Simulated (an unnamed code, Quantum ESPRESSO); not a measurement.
# 1 layers of hexagonal BN between Cu(111) leads, 3.2 Å off each face: ballistic transmission, part 2 of 3

Wanted: the transmission near the Fermi level and the conductance of this junction: 1 layers of hexagonal BN between Cu(111) leads, 3.2 Å off each face.

Quantum ESPRESSO 7.5; plane-wave DFT, LDA, GBRV ultrasoft pseudopotentials; cross-check by the unnamed code with PAW datasets.

So far. Step 2 (Ground state): The run needed 23 iterations to bring the estimated error under 1e-07 Ry; the largest force on any atom, held or free, is 0.55 eV/Å.

### 3. The open system

Level of this step: transmission by pwcond, lead and junction from one cell; plane-wave DFT, LDA, GBRV ultrasoft pseudopotentials (Quantum ESPRESSO).

prefixt takes both regions from one run: the lead from 0 to bdl, the scattering region from bdl to bds (units of alat). ikind = 1 puts the same lead on both sides. The program's T_tot counts both spins in a run without spin; the tables below give T per spin.

Input file cond.in:

```
&inputcond
  outdir = './out'
  prefixt = 'scf'
  tran_file = 'cond.dat'
  bdl = 2.4494897430
  bds = 12.2844883123
  ikind = 1
  ewind = 4.0
  epsproj = 1e-05
  nz1 = 7
  energy0 = 0.4
  denergy = -0.4
/
19
  0.00000000 0.00000000 0.00694444
  0.00000000 0.08333333 0.04166667
  0.00000000 0.16666667 0.04166667
  0.00000000 0.25000000 0.04166667
  0.00000000 0.33333333 0.04166667
  0.00000000 0.41666667 0.04166667
  0.00000000 0.50000000 0.02083333
  0.08333333 0.16666667 0.04166667
  0.08333333 0.25000000 0.08333333
  0.08333333 0.33333333 0.08333333
  0.08333333 0.41666667 0.08333333
  0.08333333 0.50000000 0.08333333
  0.16666667 0.33333333 0.04166667
  0.16666667 0.41666667 0.08333333
  0.16666667 0.50000000 0.08333333
  0.16666667 0.58333333 0.04166667
  0.25000000 0.50000000 0.04166667
  0.25000000 0.58333333 0.08333333
  0.33333333 0.66666667 0.01388889
3
```

Launch:

```console
$ OMP_NUM_THREADS=1 mpirun -n 4 pwcond.x -in cond.in > cond.out
```

Log:

```text
[banner, memory and clock lines left out]
Program PWCOND v.7.5 starts

          URL

     ./out/scf.save/

     IMPORTANT: XC functional enforced from input :
     Exchange-correlation= PZ
                           (   1   1   0   0   0   0   0)
     Any further DFT definition will be discarded
     Please, verify this is what you really want

     Check: negative core charge=   -0.000001
     Reading collected, re-writing distributed wavefunctions

===== INPUT FILE containing all the regions =====

     GEOMETRY:

     lattice parameter (alat)  =       4.8639  a.u.
     the volume                =    1224.1749 (a.u.)^3
     the cross section         =      20.4881 (a.u.)^2
     l of the unit cell        =      12.2845 (alat)
     number of atoms/cell      =           15
     number of atomic types    =            3

     crystal axes: (cart. coord. in units of alat)
               a(1) = (  1.0000  0.0000  0.0000 )
               a(2) = (  0.5000  0.8660  0.0000 )
               a(3) = (  0.0000  0.0000 12.2845 )

   Cartesian axes

     site n.     atom                  positions (alat units)
          1        Cu     tau(  1)=(  0.0000  0.0000 12.2845  )
          2        Cu     tau(  2)=(  0.5000  0.2887  0.8165  )
          3        Cu     tau(  3)=(  1.0000  0.5774  1.6330  )
          4        Cu     tau(  4)=(  0.0000  0.0000  2.4495  )
          5        Cu     tau(  5)=(  0.5000  0.2887  3.2660  )
          6        Cu     tau(  6)=(  1.0000  0.5774  4.0825  )
          7        B      tau(  7)=(  1.0000  0.5774  5.3257  )
          8        N      tau(  8)=(  0.0000  0.0000  5.3257  )
          9        Cu     tau(  9)=(  1.0000  0.5774  6.5690  )
         10        Cu     tau( 10)=(  0.0000  0.0000  7.3855  )
         11        Cu     tau( 11)=(  0.5000  0.2887  8.2020  )
         12        Cu     tau( 12)=(  1.0000  0.5774  9.0185  )
         13        Cu     tau( 13)=(  0.0000  0.0000  9.8350  )
         14        Cu     tau( 14)=(  0.5000  0.2887 10.6515  )
         15        Cu     tau( 15)=(  1.0000  0.5774 11.4680  )

     nr1s                      =           20
     nr2s                      =           20
     nr3s                      =          243
     nr1sx                     =           20
     nr2sx                     =           20
     nr3sx                     =          243
     nr1                       =           24
     nr2                       =           24
     nr3                       =          270
     nr1x                      =           24
     nr2x                      =           24
     nr3x                      =          270

 _______________________________
  Radii of nonlocal spheres:

     type       ibeta     ang. mom.          radius (alat units)
       Cu         1         0                    0.3212
       Cu         2         0                    0.3212
       Cu         3         1                    0.3212
       Cu         4         1                    0.3212
       Cu         5         2                    0.3212
       Cu         6         2                    0.3212
       B          1         0                    0.2572
       B          2         0                    0.2572
       B          3         1                    0.2572
       B          4         1                    0.2572
       N          1         0                    0.2485
       N          2         0                    0.2485
       N          3         1                    0.2485
       N          4         1                    0.2485
----- General information -----

--- T calc. with identical leads (ikind=1) ---

     nrx                       =           20
     nry                       =           20
     nz1                       =            7

     energy0               =         4.0E-01
     denergy               =        -4.0E-01
     nenergy               =          3
     ecut2d                =         4.0E+01
     ewind                 =         4.0E+00
     epsproj               =         1.0E-05

     number of k_|| points=   19
                       cryst. coord.
        k(    1) = (   0.0000000   0.0000000), wk =   0.0069444
        k(    2) = (   0.0000000   0.0833333), wk =   0.0416667
        k(    3) = (   0.0000000   0.1666667), wk =   0.0416667
        k(    4) = (   0.0000000   0.2500000), wk =   0.0416667
        k(    5) = (   0.0000000   0.3333333), wk =   0.0416667
        k(    6) = (   0.0000000   0.4166667), wk =   0.0416667
        k(    7) = (   0.0000000   0.5000000), wk =   0.0208333
        k(    8) = (   0.0833333   0.1666667), wk =   0.0416667
        k(    9) = (   0.0833333   0.2500000), wk =   0.0833333
        k(   10) = (   0.0833333   0.3333333), wk =   0.0833333
        k(   11) = (   0.0833333   0.4166667), wk =   0.0833333
        k(   12) = (   0.0833333   0.5000000), wk =   0.0833333
        k(   13) = (   0.1666667   0.3333333), wk =   0.0416667
        k(   14) = (   0.1666667   0.4166667), wk =   0.0833333
        k(   15) = (   0.1666667   0.5000000), wk =   0.0833333
        k(   16) = (   0.1666667   0.5833333), wk =   0.0416667
        k(   17) = (   0.2500000   0.5000000), wk =   0.0416667
        k(   18) = (   0.2500000   0.5833333), wk =   0.0833333
        k(   19) = (   0.3333333   0.6666667), wk =   0.0138889
----- Information about left/right lead -----

     nocros                   =           18
     noins                    =           36
     norb                     =           72
     norbf                    =          214
     nrz                      =           48

      iorb      type   ibeta   ang. mom.   m       position (alat)
        1        1       1        0        1   taunew(   1)=(  0.0000  0.0000  0.0000)
        2        1       2        0        1   taunew(   2)=(  0.0000  0.0000  0.0000)
        3        1       3        1        1   taunew(   3)=(  0.0000  0.0000  0.0000)
        4        1       3        1        2   taunew(   4)=(  0.0000  0.0000  0.0000)
        5        1       3        1        3   taunew(   5)=(  0.0000  0.0000  0.0000)
        6        1       4        1        1   taunew(   6)=(  0.0000  0.0000  0.0000)
        7        1       4        1        2   taunew(   7)=(  0.0000  0.0000  0.0000)
        8        1       4        1        3   taunew(   8)=(  0.0000  0.0000  0.0000)
        9        1       5        2        1   taunew(   9)=(  0.0000  0.0000  0.0000)
       10        1       5        2        2   taunew(  10)=(  0.0000  0.0000  0.0000)
       11        1       5        2        3   taunew(  11)=(  0.0000  0.0000  0.0000)
       12        1       5        2        4   taunew(  12)=(  0.0000  0.0000  0.0000)
[...]
150        1       4        1        3   taunew( 150)=(  0.0000  0.0000  7.3855)
      151        1       5        2        1   taunew( 151)=(  0.0000  0.0000  7.3855)
      152        1       5        2        2   taunew( 152)=(  0.0000  0.0000  7.3855)
      153        1       5        2        3   taunew( 153)=(  0.0000  0.0000  7.3855)
      154        1       5        2        4   taunew( 154)=(  0.0000  0.0000  7.3855)
      155        1       5        2        5   taunew( 155)=(  0.0000  0.0000  7.3855)
      156        1       6        2        1   taunew( 156)=(  0.0000  0.0000  7.3855)
      157        1       6        2        2   taunew( 157)=(  0.0000  0.0000  7.3855)
      158        1       6        2        3   taunew( 158)=(  0.0000  0.0000  7.3855)
      159        1       6        2        4   taunew( 159)=(  0.0000  0.0000  7.3855)
      160        1       6        2        5   taunew( 160)=(  0.0000  0.0000  7.3855)
      161        1       1        0        1   taunew( 161)=(  0.5000  0.2887  8.2020)
      162        1       2        0        1   taunew( 162)=(  0.5000  0.2887  8.2020)
      163        1       3        1        1   taunew( 163)=(  0.5000  0.2887  8.2020)
      164        1       3        1        2   taunew( 164)=(  0.5000  0.2887  8.2020)
      165        1       3        1        3   taunew( 165)=(  0.5000  0.2887  8.2020)
      166        1       4        1        1   taunew( 166)=(  0.5000  0.2887  8.2020)
      167        1       4        1        2   taunew( 167)=(  0.5000  0.2887  8.2020)
      168        1       4        1        3   taunew( 168)=(  0.5000  0.2887  8.2020)
      169        1       5        2        1   taunew( 169)=(  0.5000  0.2887  8.2020)
      170        1       5        2        2   taunew( 170)=(  0.5000  0.2887  8.2020)
      171        1       5        2        3   taunew( 171)=(  0.5000  0.2887  8.2020)
      172        1       5        2        4   taunew( 172)=(  0.5000  0.2887  8.2020)
      173        1       5        2        5   taunew( 173)=(  0.5000  0.2887  8.2020)
      174        1       6        2        1   taunew( 174)=(  0.5000  0.2887  8.2020)
      175        1       6        2        2   taunew( 175)=(  0.5000  0.2887  8.2020)
      176        1       6        2        3   taunew( 176)=(  0.5000  0.2887  8.2020)
      177        1       6        2        4   taunew( 177)=(  0.5000  0.2887  8.2020)
      178        1       6        2        5   taunew( 178)=(  0.5000  0.2887  8.2020)
      179        1       1        0        1   taunew( 179)=(  1.0000  0.5774  9.0185)
      180        1       2        0        1   taunew( 180)=(  1.0000  0.5774  9.0185)
      181        1       3        1        1   taunew( 181)=(  1.0000  0.5774  9.0185)
      182        1       3        1        2   taunew( 182)=(  1.0000  0.5774  9.0185)
      183        1       3        1        3   taunew( 183)=(  1.0000  0.5774  9.0185)
      184        1       4        1        1   taunew( 184)=(  1.0000  0.5774  9.0185)
      185        1       4        1        2   taunew( 185)=(  1.0000  0.5774  9.0185)
      186        1       4        1        3   taunew( 186)=(  1.0000  0.5774  9.0185)
      187        1       5        2        1   taunew( 187)=(  1.0000  0.5774  9.0185)
      188        1       5        2        2   taunew( 188)=(  1.0000  0.5774  9.0185)
      189        1       5        2        3   taunew( 189)=(  1.0000  0.5774  9.0185)
      190        1       5        2        4   taunew( 190)=(  1.0000  0.5774  9.0185)
      191        1       5        2        5   taunew( 191)=(  1.0000  0.5774  9.0185)
      192        1       6        2        1   taunew( 192)=(  1.0000  0.5774  9.0185)
      193        1       6        2        2   taunew( 193)=(  1.0000  0.5774  9.0185)
      194        1       6        2        3   taunew( 194)=(  1.0000  0.5774  9.0185)
      195        1       6        2        4   taunew( 195)=(  1.0000  0.5774  9.0185)
      196        1       6        2        5   taunew( 196)=(  1.0000  0.5774  9.0185)
      197        1       1        0        1   taunew( 197)=(  0.0000  0.0000  9.8350)
      198        1       2        0        1   taunew( 198)=(  0.0000  0.0000  9.8350)
      199        1       3        1        1   taunew( 199)=(  0.0000  0.0000  9.8350)
      200        1       3        1        2   taunew( 200)=(  0.0000  0.0000  9.8350)
      201        1       3        1        3   taunew( 201)=(  0.0000  0.0000  9.8350)
      202        1       4        1        1   taunew( 202)=(  0.0000  0.0000  9.8350)
      203        1       4        1        2   taunew( 203)=(  0.0000  0.0000  9.8350)
      204        1       4        1        3   taunew( 204)=(  0.0000  0.0000  9.8350)
      205        1       5        2        1   taunew( 205)=(  0.0000  0.0000  9.8350)
      206        1       5        2        2   taunew( 206)=(  0.0000  0.0000  9.8350)
      207        1       5        2        3   taunew( 207)=(  0.0000  0.0000  9.8350)
      208        1       5        2        4   taunew( 208)=(  0.0000  0.0000  9.8350)
      209        1       5        2        5   taunew( 209)=(  0.0000  0.0000  9.8350)
      210        1       6        2        1   taunew( 210)=(  0.0000  0.0000  9.8350)
      211        1       6        2        2   taunew( 211)=(  0.0000  0.0000  9.8350)
      212        1       6        2        3   taunew( 212)=(  0.0000  0.0000  9.8350)
      213        1       6        2        4   taunew( 213)=(  0.0000  0.0000  9.8350)
      214        1       6        2        5   taunew( 214)=(  0.0000  0.0000  9.8350)
 ngper, shell number =           61           9
 ngper, n2d =           61          55
---  E-Ef =    0.4000000  k =    0.0000000   0.0000000
---  ie =          1  ik =          1
 Nchannels of the left tip =            0
 Right moving states:
   k1(2pi/a)   k2(2pi/a)   E-Ef (eV)
 Left moving states:
   k1(2pi/a)   k2(2pi/a)   E-Ef (eV)

 to transmit
          E-Ef(ev), T =    0.4000000   0.0000000
---  E-Ef =    0.0000000  k =    0.0000000   0.0000000
---  ie =          2  ik =          1
 Nchannels of the left tip =            0
 Right moving states:
   k1(2pi/a)   k2(2pi/a)   E-Ef (eV)
 Left moving states:
   k1(2pi/a)   k2(2pi/a)   E-Ef (eV)

 to transmit
          E-Ef(ev), T =    0.0000000   0.0000000
---  E-Ef =   -0.4000000  k =    0.0000000   0.0000000
---  ie =          3  ik =          1
 Nchannels of the left tip =            0
 Right moving states:
   k1(2pi/a)   k2(2pi/a)   E-Ef (eV)
 Left moving states:
   k1(2pi/a)   k2(2pi/a)   E-Ef (eV)

 to transmit
          E-Ef(ev), T =   -0.4000000   0.0000000
 ngper, shell number =           61          35
 ngper, n2d =           61          60
[... further energies and points left out ...]
---  E-Ef =    0.4000000  k =    0.3333333   0.6666667
---  ie =          1  ik =         19
 Nchannels of the left tip =            0
 Right moving states:
   k1(2pi/a)   k2(2pi/a)   E-Ef (eV)
 Left moving states:
   k1(2pi/a)   k2(2pi/a)   E-Ef (eV)

 to transmit
          E-Ef(ev), T =    0.4000000   0.0000000
---  E-Ef =    0.0000000  k =    0.3333333   0.6666667
---  ie =          2  ik =         19
 Nchannels of the left tip =            0
 Right moving states:
   k1(2pi/a)   k2(2pi/a)   E-Ef (eV)
 Left moving states:
   k1(2pi/a)   k2(2pi/a)   E-Ef (eV)

 to transmit
          E-Ef(ev), T =    0.0000000   0.0000000
---  E-Ef =   -0.4000000  k =    0.3333333   0.6666667
---  ie =          3  ik =         19
 Nchannels of the left tip =            0
 Right moving states:
   k1(2pi/a)   k2(2pi/a)   E-Ef (eV)
 Left moving states:
   k1(2pi/a)   k2(2pi/a)   E-Ef (eV)

 to transmit
          E-Ef(ev), T =   -0.4000000   0.0000000
   T_tot     0.40000      0.81880E-01
   T_tot     0.00000      0.67822E-01
   T_tot    -0.40000      0.77496E-01

Note: The following floating-point exceptions are signalling: IEEE_UNDERFLOW_FLAG
Note: The following floating-point exceptions are signalling: IEEE_UNDERFLOW_FLAG
Note: The following floating-point exceptions are signalling: IEEE_UNDERFLOW_FLAG
Note: The following floating-point exceptions are signalling: IEEE_UNDERFLOW_FLAG
```

Read from the output:

* lead channels at the Fermi level, one spin: 0.7708
* transmission at the Fermi level, one spin: 0.03391
* conductance: 0.03391 G₀

Per spin; mean over the k mesh across the current. Open channels, zone mean against energy, zero at the Fermi level:

```tsv
energy (eV)	open channels, zone mean
-0.400	0.812
0.000	0.771
0.400	0.812
```

Per spin; mean over the k mesh across the current. Transmission, zone mean against energy, zero at the Fermi level:

```tsv
energy (eV)	transmission, zone mean
-0.400	0.0387
0.000	0.0339
0.400	0.0409
```

At 0.000 eV; k in fractions of b1, b2. Transmission by k point:

```tsv
k1	k2	weight	t	channels
0	0	0.006944	0	0
0	0.08333	0.04167	0	0
0	0.1667	0.04167	0.1373	1
0	0.25	0.04167	0.06308	1
0	0.3333	0.04167	0.03255	1
0	0.4167	0.04167	0.01229	1
0	0.5	0.02083	6.26e-4	1
0.08333	0.1667	0.04167	0.1756	1
0.08333	0.25	0.08333	0.08001	1
0.08333	0.3333	0.08333	0.04239	1
0.08333	0.4167	0.08333	0.02113	1
0.08333	0.5	0.08333	0.001333	1
0.1667	0.3333	0.04167	0.04582	1
0.1667	0.4167	0.08333	0.0266	1
0.1667	0.5	0.08333	0.002008	1
0.1667	0.5833	0.04167	0	0
0.25	0.5	0.04167	0	0
0.25	0.5833	0.08333	0	0
0.3333	0.6667	0.01389	0	0
```

At no point does T exceed the number of channels.

(Continued in part 3 of 3.)

[Logs are printed without paths, hosts, clocks, repeated set-up lines and the standing remarks that a program may print on its own settings, such as how far it seeks lower states.]

[Hosts, paths, dates, database ids (printed as entryN), source tags and the programs' standing remarks are cut or masked in the printed files.]

[Maps of the electrostatic potential energy from the unnamed code leave out the sawtooth potential of an applied field or a dipole correction, so their vacuum need not be flat; planar profiles and work functions include it.]
